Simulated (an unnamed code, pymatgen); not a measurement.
# Mg₃Mn₃VSb: how the pattern answers strain component yy

Space group Amm2 (no. 38), a = 4.6431 Å, b = 5.8855 Å, c = 10.1573 Å.

```
site  atom    x       y       z
  2b    Sb  1/2     1/2  0.1710
  2a    Mn    0     1/2  0.8327
  4d    Mn    0  0.7632  0.0765
  2a     V    0     1/2  0.3504
  2b    Mg  1/2     1/2  0.6675
  4e    Mg  1/2  0.7422  0.9190
```

A made-up structure: cell and coordinates come from a PBE relaxation of a made-up starting structure.

Simulated with pymatgen: kinematic powder X-ray diffraction, neutral independent atoms without anomalous dispersion, Lorentz-polarisation factor of an unpolarised beam without monochromator; no thermal factor.

Radiation: X-rays of λ = 0.4959 Å; lines of intensity 1 or more. The frame has x along a, y in the ab plane and z along c*. The series: strain component yy, fractional coordinates held.

Lines within 0.002° are merged and each list is scaled to its strongest, cut at its first lines and, in the strained lists, at 1. Unstrained pattern:

| 2θ (°) | d (Å) | I | hkl |
| --- | --- | --- | --- |
| 5.582 | 5.0924 | 18.6 | 011 |
| 5.597 | 5.0786 | 9.7 | 002 |
| 8.288 | 3.4310 | 29.6 | 111 |
| 8.299 | 3.4268 | 14.8 | 102 |
| 9.667 | 2.9428 | 3.4 | 020 |
| 9.693 | 2.9348 | 8.9 | 013 |
| 11.177 | 2.5462 | 26.2 | 022 |
| 11.207 | 2.5393 | 10.4 | 004 |
| 11.450 | 2.4856 | 5.3 | 120 |
| 11.472 | 2.4808 | 8.1 | 113 |
| 12.262 | 2.3215 | 38.6 | 200 |
| 12.753 | 2.2325 | 100.0 | 122 |
| 12.780 | 2.2279 | 52.4 | 104 |
| 13.482 | 2.1124 | 4.4 | 211 |
| 13.488 | 2.1114 | 2.3 | 202 |

Strain -0.003: cell a = 4.6431 Å, b = 5.8679 Å, c = 10.1573 Å, α = 90.00°, β = 90.00°, γ = 90.00°; space group Amm2.

| 2θ (°) | I | hkl |
| --- | --- | --- |
| 5.594 | 18.6 | 011 |
| 5.597 | 9.7 | 002 |
| 8.297 | 44.6 | 111, 102 |
| 9.696 | 3.4 | 020 |
| 9.700 | 8.9 | 013 |
| 11.202 | 26.2 | 022 |
| 11.207 | 10.4 | 004 |
| 11.475 | 5.3 | 120 |
| 11.479 | 8.1 | 113 |
| 12.262 | 38.8 | 200 |
| 12.775 | 100.0 | 122 |
| 12.780 | 52.7 | 104 |
| 13.487 | 6.8 | 211, 202 |

Strain -0.015: cell a = 4.6431 Å, b = 5.7973 Å, c = 10.1573 Å, α = 90.00°, β = 90.00°, γ = 90.00°; space group Amm2.

```csv
2θ (°),I,hkl
5.597,9.9,002
5.645,18.6,011
8.299,15.2,102
8.332,30.0,111
9.730,9.1,013
9.814,3.4,020
11.207,10.7,004
11.305,26.1,022
11.504,8.2,113
11.575,5.3,120
12.262,39.6,200
12.780,53.7,104
12.866,100.0,122
13.488,2.4,202
13.508,4.5,211
```

At strain -0.015, 122 at 12.753° moves to 12.866°; 104 at 12.780° hardly moves; 200 at 12.262° hardly moves; 111 at 8.288° moves to 8.332°. The space group is kept, so lines move without splitting. A line shifts by Δ(2θ) = −2 tan θ Δd/d, more at high angle for equal Δd/d.

Q: Which strain, of the same component and sign, gives the pattern below?

| 2θ (°) | I |
| --- | --- |
| 5.597 | 9.8 |
| 5.615 | 18.6 |
| 8.299 | 15.0 |
| 8.311 | 29.8 |
| 9.713 | 9.0 |
| 9.745 | 3.4 |
| 11.207 | 10.5 |
| 11.244 | 26.1 |
| 11.489 | 8.2 |
| 11.516 | 5.3 |
| 12.262 | 39.1 |
| 12.780 | 53.1 |
| 12.813 | 100.0 |
| 13.488 | 2.4 |
| 13.496 | 4.5 |

The line 020 stands at 9.696° for -0.003 and 9.814° for -0.015. Here it is at 9.745°, which interpolates to -0.0080. Strain -0.008; cell a = 4.6431 Å, b = 5.8384 Å, c = 10.1573 Å, α = 90.00°, β = 90.00°, γ = 90.00°.

Measured cost of this study's runs, whether or not they are used above (Mg3Mn3VSb), all on 4 threads of Arm Neoverse V1, shared host:

| program | run | level | atoms | k-mesh | cutoff | runs | wall time |
| --- | --- | --- | --- | --- | --- | --- | --- |
| pymatgen | X-ray powder pattern | – | – | – | – | 4 | 1.5 s each |
| unnamed code | cell relaxation | PBE, spin-polarised | 8 | 6×5×5 | 420 eV | 1 | 3.4 min |

[Logs are printed without paths, hosts, clocks, repeated set-up lines and the standing remarks that a program may print on its own settings, such as how far it seeks lower states.]

[A formula made up here can match a known compound.]
